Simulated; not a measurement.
# Zr2CO2 MXene bilayer (AA) in a perpendicular field, part 2 of 4

What dipole does a perpendicular field induce in the Zr2CO2 MXene bilayer (AA), and does the gap follow? A positive field points along +c.

Plane-wave DFT, LDA, built-in PAW (the session's first sound run).

So far. Step 2 (Relaxing the slab): The lattice constant a goes from 3.289 to 3.313 Å.

## (3) Atoms held, field 0, start network

A sawtooth potential applies the field, turning back in the middle of the vacuum. With the dipole correction the typed value is the field outside the slab. The induced dipole is small, so the SCF threshold is tight.

The cell differs from the one that the last finished run ended in (c 56.606 → 28.432 Å).

Contents of input.yaml:

```yaml
crystal:
  lattice:
    - [3.3130839718, 0.0, 0.0]
    - [-1.6565419859, 2.8692148844, 0.0]
    - [0.0, 0.0, 28.4319218733]
  atoms:
    - { symbol: O, position: [0.3333333333, 0.6666666667, 0.3165456081] }
    - { symbol: Zr, position: [0.6666666667, 0.3333333333, 0.3471395461] }
    - { symbol: C, position: [0.0, 0.0, 0.3954733726] }
    - { symbol: Zr, position: [0.3333333333, 0.6666666667, 0.4438677991] }
    - { symbol: O, position: [0.6666666667, 0.3333333333, 0.4728815859] }
    - { symbol: O, position: [0.3333333333, 0.6666666667, 0.5271184141] }
    - { symbol: Zr, position: [0.6666666667, 0.3333333333, 0.5561322009] }
    - { symbol: C, position: [0.0, 0.0, 0.6045266274] }
    - { symbol: Zr, position: [0.3333333333, 0.6666666667, 0.6528604539] }
    - { symbol: O, position: [0.6666666667, 0.3333333333, 0.6834543919] }
kpoints:
  mp_grid: { grid: [18, 18, 1] }
  band_path:
    path: [[0, 0, 0], [0.5, 0, 0], [0.33333333, 0.33333333, 0], [0, 0, 0]]
    npoints: 16
hamiltonian:
  xc: lda
scf:
  occupations: { method: fermi_dirac, width: 0.02585 }
  convergence: { dr2_threshold: 1.0e-10 }
efield:
  axis: 3
  dipole_correction: true
  ramp_position: 0.97
  ramp_width: 0.06
  amplitude: 0
output:
  dos: { projected: true, e_range: [-6, 5] }
  bader: true
  write_potential: true
  write_density: true
  volumetric_format: npy
  elf: true
```

Command:

```
$ dft run input.yaml --threads 4 --pin off --max-ram 6144MiB --backend cpu --events-out ev --progress --plain --runs-dir out
```

Numbers of over 12 decimals in the logs are rounded to 6 here.

The program printed:

```text
[...]
Crystal: 10 atoms, lattice volume = 270.272 Å³
Basis set: ecut = 420 eV, 5363 PW (Γ)
Bands: 50, of which v1, the nominal top of the filled ones, is band 40 counted from 1 (39 counted from 0)
Symmetry: 6 space group operations
k-points: 37 of 324 (time reversal used)
[...]
SCF iter   1: F=—  HF=-19029.922534 eV  |F-HF|=—  |Δ(HF+E_count)|=         —  Δρ=1.01e-2  dr2=2.80e-1  ethr=1.77e-3  p=0.000 e·Å  D=1.71e-13 V/Å  ΔV_dip=-0.00 eV  dr2_dipole=2.50e-10  V_vac-E_F(+/−)=4.81/4.81 eV  ⟨swp⟩=8.0  Hψ=8520  notcnv=0  defer=11
efield: sawtooth ramp at fractional position 0.9700 (set: `efield.ramp_position`, or a place that a band, a saddle search or an elastic batch's reference lends), width 0.0600; the density the first Hamiltonian is built on has a dipole p = 0.000 e·Å; the dipole correction subtracts the counter field D = 1.71e-13 V/Å, which shifts the + side's vacuum level by -0.00 eV against the − side's; the planar-averaged density in the ramp window peaks in size at 4.8e-6 e/Å³
[...]
SCF iter   2: F=—  HF=-19029.889587 eV  |F-HF|=—  |Δ(HF+E_count)|=   3.29e-2  Δρ=6.21e-3  dr2=1.40e-1  ethr=3.50e-4  p=-0.000 e·Å  D=-3.77e-6 V/Å  ΔV_dip=0.00 eV  dr2_dipole=8.85e-9  V_vac-E_F(+/−)=5.02/5.02 eV  ⟨swp⟩=3.1  Hψ=3398  notcnv=0  defer=130
[...]
SCF iter  14: F=-19029.866245 eV  HF=-19029.866245 eV  |F-HF|=7.28e-11  |Δ(HF+E_count)|=  7.28e-12  Δρ=1.23e-7  dr2=7.13e-11  ethr=1.00e-12  p=-0.000 e·Å  D=-2.05e-8 V/Å  ΔV_dip=0.00 eV  dr2_dipole=7.35e-14  V_vac-E_F(+/−)=5.06/5.06 eV  ⟨swp⟩=10.4  Hψ=6183  notcnv=0
SCF 1 converged in 14 iterations: F = -19029.866245 eV  dr2 = 7.13e-11
[...]
NSCF: frozen V_eff on 49 k-points
efield: sawtooth ramp at fractional position 0.9700 (kept from the solve that this one continues, or follows in the run), width 0.0600; the density the first Hamiltonian is built on has a dipole p = -0.000 e·Å; the dipole correction subtracts the counter field D = -2.05e-8 V/Å, which shifts the + side's vacuum level by +0.00 eV against the − side's; the planar-averaged density in the ramp window peaks in size at 6.2e-6 e/Å³
[...]
SCF converged after 14 iterations
Free energy (F): -19029.866245 eV
[...]
Internal energy: -19029.866245 eV  (E = F + TS)
E sigma→0 (E₀):  -19029.866245 eV
Fermi energy:    3.344150 eV
Dipole field:    D = 0.000000 V/Å  (p = 0.000000 e·Å, saw-weighted, corrected)
Work function:   Φ+ = 5.0556 eV   Φ− = 5.0556 eV
Levels:          The Fermi level and band energies are counted from a zero that moves with the ramp; work functions are not
[...]
--- Band table (eV; the first three rows and the last of 37) ---
  k-point 0: bands = [... 36 lower, 2.9182, 2.9182, 2.9418, 2.9418, 4.5933, 4.5933, 4.8082, 4.8082, ... 6 higher]
  k-point 1: bands = [... 36 lower, 2.6492, 2.7172, 2.7691, 2.8787, 4.6629, 4.7277, 4.8304, 5.0075, ... 6 higher]
  k-point 2: bands = [... 36 lower, 2.1839, 2.3613, 2.4030, 2.6199, 4.6418, 4.6997, 5.0701, 5.2883, ... 6 higher]
  k-point 36: bands = [... 36 lower, 0.6738, 0.7238, 0.8479, 0.8480, 4.7825, 4.9680, 5.8707, 5.8707, ... 6 higher]
--- Bader charges: 10 sites ---
  site symbol  charge [e]  shift [e]
     0      O     -1.2637     0.0003
     1     Zr      2.2170     0.0003
     2      C     -1.9133     0.0014
     3     Zr      2.2422     0.0003
     4      O     -1.2822     0.0003
     5      O     -1.2822     0.0003
     6     Zr      2.2422     0.0003
     7      C     -1.9133     0.0014
     8     Zr      2.2170     0.0003
     9      O     -1.2637     0.0003
  estimated error of the sums over rays = 5.3e-4 e
```

It took 32 s on 4 threads of AMD EPYC 9R14 (Zen 4), shared host; peak memory 1 GiB; 2.1 min of CPU time.

This step gave:

```
dipole along the normal            : 4.38e-7 e·Å
gap along the path                 : 0.8138 eV
smallest direct gap along the path : 1.652 eV
ionisation energy, upper face      : 5.458 eV
electron affinity, upper face      : 4.644 eV
gap, the smaller of path and mesh  : 0.8138 eV
```

The electron's electrostatic potential energy less the Fermi level oscillates, so the rows of the table below give means over windows of 1 Å about each position, cut where the curve ends. Its maxima inside the range that stand out by 2 % of the span (Å: eV): 11.3: -8.90, 14.2: -7.44, 17.2: -8.90. Its minima: 10.1: -11.0, 12.4: -11.2, 16.0: -11.2, 18.4: -11.0.

Running mean over a fixed 2.5 Å (it still follows the layers) of the planar mean; the ramp of the sawtooth is left out. Table of electron's electrostatic potential energy less the Fermi level by z; means over each step:

```
z (Å)  electron's electrostatic potential energy less the Fermi level (eV)
    4                                                                 5.06
    5                                                                 5.06
    6                                                                 5.04
    7                                                                 4.67
    8                                                                0.659
    9                                                                -6.99
   10                                                                -10.7
   11                                                                -9.33
   12                                                                -10.4
   13                                                                -10.0
   14                                                                -7.79
   15                                                                -8.89
   16                                                                -10.9
   17                                                                -9.30
   18                                                                -10.4
   19                                                                -9.30
   20                                                                -2.65
   21                                                                 3.66
   22                                                                 5.00
   23                                                                 5.05
   24                                                                 5.06
   25                                                                 5.06
```

The density of states has structure finer than the step of the table below, so its rows give means over 0.2 eV, whole bins alone (the curve runs from -6 to 2.41 eV). Peaks (eV: height): -5.97: 19.0, -5.28: 19.8, -5.01: 11.4, -4.62: 21.7, -4.15: 16.4, -3.90: 17.2, -1.62: 11.7.

The density of states by energy, zero at the Fermi level of the run, which the smearing sets inside the gap; means over each step:

```
energy (eV)  density of states (states/eV a cell)
       -5.8                                  4.42
       -5.6                                  5.22
       -5.4                                  7.93
       -5.2                                  9.12
       -5.0                                  8.26
       -4.8                                  8.84
       -4.6                                  13.0
       -4.4                                  8.41
       -4.2                                  12.3
       -4.0                                  8.52
       -3.8                                  3.05
       -3.6                                     0
       -3.4                                     0
       -3.2                                  1.71
       -3.0                                  4.21
       -2.8                                  4.08
       -2.6                                  4.41
       -2.4                                  5.80
       -2.2                                  5.29
       -2.0                                  6.24
       -1.8                                  7.99
       -1.6                                  9.82
       -1.4                                  4.61
       -1.2                                  3.79
       -1.0                                  1.41
       -0.8                                 0.845
       -0.6                                 0.622
       -0.4                                 0.189
       -0.2                                     0
        0.0                                     0
        0.2                                     0
        0.4                                 0.250
        0.6                                  1.12
        0.8                                  1.54
        1.0                                  3.06
        1.2                                  6.77
        1.4                                  5.80
        1.6                                  1.97
        1.8                                 0.863
        2.0                                  1.57
        2.2                                  1.99
```

Projected DOS per atom over height of the atomic layer and energy from the Fermi level. Layers: O Zr C Zr O O Zr C Zr O from below.

Ten even steps from '_' (0.00 states/eV) to '@' (3.03 states/eV), each cell a mean:
```
__..__..____..__..__
____________________
__::__::____::__::__
__--__::____::__--__
____________________
____________________
____________________
____________________
____________________
____::________::____
....**........**....
....++........++....
....--........--....
__..::..____..::..__
____..________..____
____________________
::______----______::
**......++++......**
@@--....----....--@@
**::__..----..__::**
**--____....____--**
::..__..----..__..::
```
Columns: height of the atomic layer (Å) from 9 to 19.4 (not evenly spaced); rows upwards: energy from the Fermi level (eV) from -5.96 to 2.41.

Electronic bands along the path, in eV, zero at the Fermi level of the run, which the smearing sets inside the gap:

```
  point  band 37  band 38  band 39  band 40  band 41  band 42  band 43  band 44
      Γ    -0.43    -0.43    -0.40    -0.40     1.25     1.25     1.46     1.46
halfway    -1.58    -1.53    -1.36    -1.21     0.82     1.12     2.50     2.70
      M    -1.79    -1.59    -1.52    -1.49     0.41     1.01     2.85     3.11
halfway    -2.37    -2.16    -1.99    -1.91     1.18     1.47     2.64     2.80
      K    -2.67    -2.62    -2.50    -2.50     1.44     1.62     2.53     2.53
halfway    -2.02    -2.00    -1.56    -1.28     1.19     1.32     2.30     2.49
      Γ    -0.43    -0.43    -0.40    -0.40     1.25     1.25     1.46     1.46
```

Valence density in the ca plane at fractional y = 0.333, with atoms of Zr and O within 0.2 Å of it. It is the smooth field of the valence electrons, not physical close to the nuclei.

Ten even steps from '0' (0.0 e/Å³) to '9' (6.8 e/Å³), each cell a mean:
```
00012100000001100001210000000010000000000000
00145410000014420014542000001353000000000000
00355520000028941025553000001596100000000000
00255510000026730015552000001475100000000000
00123200000002210002321000000121000000000000
00000000000000000000000000000000000000000000
00000000000000000000000000000000000000000000
00000000000000000000000000000000000000000000
00000000000000000000000000000000000000000000
```
Columns run along c (16.0 Å, from fractional 0.30 to 0.86 of the cell), rows up along a (3.3 Å). Atoms in or near the plane, at fractional coordinates: Zr at (0.35, 0.67), O at (0.47, 0.67), Zr at (0.56, 0.67), O at (0.68, 0.67).

ELF in the ca plane at fractional y = 0.333, with atoms of Zr and O within 0.2 Å of it. It is the smooth field of the valence electrons, not physical close to the nuclei.

Ten even steps from '0' (0.00) to '9' (0.80), each cell a mean:
```
00000000000000000011115763354212587311367424
00000000000000000000169897222126999822898941
00000000000000000000288369311138958944953961
00000000000000000000179688311138979933976961
00000000000000000001137985233114899611689732
00000000000000000023322332475211344112233236
00000000000000000135764114886333210146521368
00000000000000000146775225896334200147631479
00000000000000000124542113686222111124311258
```
Columns run along c (16.0 Å, from fractional 0.05 to 0.61 of the cell), rows up along a (3.3 Å). Atoms in or near the plane, at fractional coordinates: Zr at (0.35, 0.67), O at (0.47, 0.67), Zr at (0.56, 0.67).

Electrostatic potential energy in the ca plane at fractional y = 0.333, with atoms of Zr and O within 0.2 Å of it. With pseudopotentials it is smooth inside the atoms' cores, unlike the true potential.

Values in eV, 5 rows by 16 columns, each cell a mean:
```
 -2 -35  -8   4  -3  -6  -5 -35  -5   4  -4  -4   8   8   8   8
-11 -59 -23   5 -15 -31 -16 -59 -17   5 -17 -27   8   8   8   8
 -3 -36  -9   4  -4  -7  -5 -37  -6   4  -5  -5   8   8   8   8
  5   0   3   0  -8   3   4  -1   3  -1  -7   4   8   8   8   8
  5   0   3   0  -8   3   4   0   3  -1  -7   4   8   8   8   8
```
Columns run along c (16.0 Å, from fractional 0.30 to 0.86 of the cell; values clipped at the 3rd and 97th percentile), rows up along a (3.3 Å). Atoms in or near the plane, at fractional coordinates: Zr at (0.35, 0.67), O at (0.47, 0.67), Zr at (0.56, 0.67), O at (0.68, 0.67).

The gap is 0.81 eV, with the valence edge 5.46 eV and the conduction edge 4.64 eV under the upper vacuum level.

## (4) Single point, field 0.05 V/Å

Edit input.yaml of step 3 so:

```diff
@@ -31,6 +31,4 @@
   ramp_width: 0.06
-  amplitude: 0
+  amplitude: 0.05
 output:
-  dos: { projected: true, e_range: [-6, 5] }
-  bader: true
   write_potential: true
@@ -38,2 +36 @@
   volumetric_format: npy
-  elf: true
```

The program printed:

```text
[...]
Crystal: 10 atoms, lattice volume = 270.272 Å³
Basis set: ecut = 420 eV, 5363 PW (Γ)
Bands: 50, of which v1, the nominal top of the filled ones, is band 40 counted from 1 (39 counted from 0)
Symmetry: 6 space group operations
k-points: 37 of 324 (time reversal used)
[...]
k-point 0: bands = [... 36 lower, 2.9094, 2.9094, 2.9505, 2.9505, 4.5920, 4.5920, 4.8094, 4.8094, ... 6 higher]
  k-point 1: bands = [... 36 lower, 2.6470, 2.7154, 2.7712, 2.8804, 4.6614, 4.7266, 4.8313, 5.0084, ... 6 higher]
  k-point 2: bands = [... 36 lower, 2.1836, 2.3623, 2.4016, 2.6212, 4.6376, 4.7037, 5.0693, 5.2869, ... 6 higher]
  k-point 36: bands = [... 36 lower, 0.6686, 0.7289, 0.8351, 0.8622, 4.7809, 4.9694, 5.8458, 5.8954, ... 6 higher]
[key lines of the parts left out:]
SCF converged after 17 iterations
Free energy (F): -19029.866951 eV
Fermi energy:    3.345992 eV
Dipole field:    D = 0.018923 V/Å  (p = 0.028264 e·Å, saw-weighted, corrected)
```

The job ended after 18 s (4 threads; peak memory 0.95 GiB).

The dipole is 0.0283 e·Å, and the gap 0.805 eV.

## (5) Single point, field -0.05 V/Å

Edit input.yaml of step 4 so:

```diff
@@ -31,3 +31,3 @@
   ramp_width: 0.06
-  amplitude: 0.05
+  amplitude: -0.05
 output:
```

The program printed:

```text
[...]
Crystal: 10 atoms, lattice volume = 270.272 Å³
Basis set: ecut = 420 eV, 5363 PW (Γ)
Bands: 50, of which v1, the nominal top of the filled ones, is band 40 counted from 1 (39 counted from 0)
Symmetry: 6 space group operations
k-points: 37 of 324 (time reversal used)
[...]
k-point 0: bands = [... 36 lower, 2.9094, 2.9094, 2.9505, 2.9505, 4.5920, 4.5920, 4.8094, 4.8094, ... 6 higher]
  k-point 1: bands = [... 36 lower, 2.6470, 2.7154, 2.7712, 2.8804, 4.6614, 4.7266, 4.8313, 5.0084, ... 6 higher]
  k-point 2: bands = [... 36 lower, 2.1836, 2.3623, 2.4016, 2.6212, 4.6376, 4.7037, 5.0693, 5.2869, ... 6 higher]
  k-point 36: bands = [... 36 lower, 0.6686, 0.7289, 0.8351, 0.8622, 4.7809, 4.9694, 5.8458, 5.8954, ... 6 higher]
[key lines of the parts left out:]
SCF converged after 17 iterations
Free energy (F): -19029.866951 eV
Fermi energy:    3.345992 eV
Dipole field:    D = -0.018923 V/Å  (p = -0.028263 e·Å, saw-weighted, corrected)
```

The job ended after 18 s (4 threads; peak memory 0.94 GiB).

The dipole is -0.0283 e·Å, and the gap 0.805 eV.

## (6) Atoms held, field 0.1 V/Å

Edit input.yaml of step 5 so:

```diff
@@ -29,5 +29,5 @@
   dipole_correction: true
-  ramp_position: 0.97
-  ramp_width: 0.06
-  amplitude: -0.05
+  ramp_position: 0.9501
+  ramp_width: 0.0999
+  amplitude: 0.1
 output:
```

The program printed:

```text
[...]
Crystal: 10 atoms, lattice volume = 270.272 Å³
Basis set: ecut = 420 eV, 5363 PW (Γ)
Bands: 50, of which v1, the nominal top of the filled ones, is band 40 counted from 1 (39 counted from 0)
Symmetry: 6 space group operations
k-points: 37 of 324 (time reversal used)
[...]
k-point 0: bands = [... 36 lower, 2.8939, 2.8939, 2.9653, 2.9653, 4.5880, 4.5880, 4.8126, 4.8126, ... 6 higher]
  k-point 1: bands = [... 36 lower, 2.6406, 2.7100, 2.7771, 2.8852, 4.6571, 4.7235, 4.8340, 5.0108, ... 6 higher]
  k-point 2: bands = [... 36 lower, 2.1827, 2.3652, 2.3975, 2.6247, 4.6270, 4.7134, 5.0666, 5.2829, ... 6 higher]
  k-point 36: bands = [... 36 lower, 0.6565, 0.7404, 0.8239, 0.8776, 4.7764, 4.9733, 5.8207, 5.9198, ... 6 higher]
[key lines of the parts left out:]
SCF converged after 17 iterations
Free energy (F): -19029.869071 eV
Fermi energy:    3.350418 eV
Dipole field:    D = 0.037846 V/Å  (p = 0.056527 e·Å, saw-weighted, corrected)
```

The job ended after 19 s (4 threads; peak memory 0.94 GiB).

The dipole is 0.0565 e·Å, and the gap 0.788 eV.

## (7) Atoms held, field 0.2 V/Å

Edit input.yaml of step 6 so:

```diff
@@ -31,3 +31,3 @@
   ramp_width: 0.0999
-  amplitude: 0.1
+  amplitude: 0.2
 output:
```

The program printed:

```text
[...]
Crystal: 10 atoms, lattice volume = 270.272 Å³
Basis set: ecut = 420 eV, 5363 PW (Γ)
Bands: 50, of which v1, the nominal top of the filled ones, is band 40 counted from 1 (39 counted from 0)
Symmetry: 6 space group operations
k-points: 37 of 324 (time reversal used)
[...]
k-point 0: bands = [... 36 lower, 2.8603, 2.8603, 2.9970, 2.9970, 4.5737, 4.5737, 4.8247, 4.8247, ... 6 higher]
  k-point 1: bands = [... 36 lower, 2.6198, 2.6913, 2.7968, 2.9020, 4.6415, 4.7117, 4.8435, 5.0202, ... 6 higher]
  k-point 2: bands = [... 36 lower, 2.1803, 2.3762, 2.3823, 2.6381, 4.5984, 4.7390, 5.0567, 5.2684, ... 6 higher]
  k-point 36: bands = [... 36 lower, 0.6256, 0.7694, 0.8085, 0.9106, 4.7601, 4.9874, 5.7700, 5.9680, ... 6 higher]
[key lines of the parts left out:]
SCF converged after 17 iterations
Free energy (F): -19029.877550 eV
Fermi energy:    3.361332 eV
Dipole field:    D = 0.075694 V/Å  (p = 0.113057 e·Å, saw-weighted, corrected)
```

Run time: 19 s. Hardware: 4 threads; peak memory 0.95 GiB; 72 s of CPU time.

The dipole is 0.113 e·Å, and the gap 0.749 eV.

[end of part 2 of 4]

[Logs are printed without paths, hosts, clocks, repeated set-up lines and the standing remarks that a program may print on its own settings, such as how far it seeks lower states.]

[Hosts, paths, dates, database ids (printed as entryN), source tags and the programs' standing remarks are cut or masked in the printed files.]

[Maps of the electrostatic potential energy from the program leave out the sawtooth potential of an applied field or a dipole correction, so their vacuum need not be flat; planar profiles and work functions include it.]

[The density of states shown here was stored with 400 of the rows of the run's finer table, so its peaks can read low, often by over a quarter, or be missed, and its means over a window can be off by a tenth or more.]
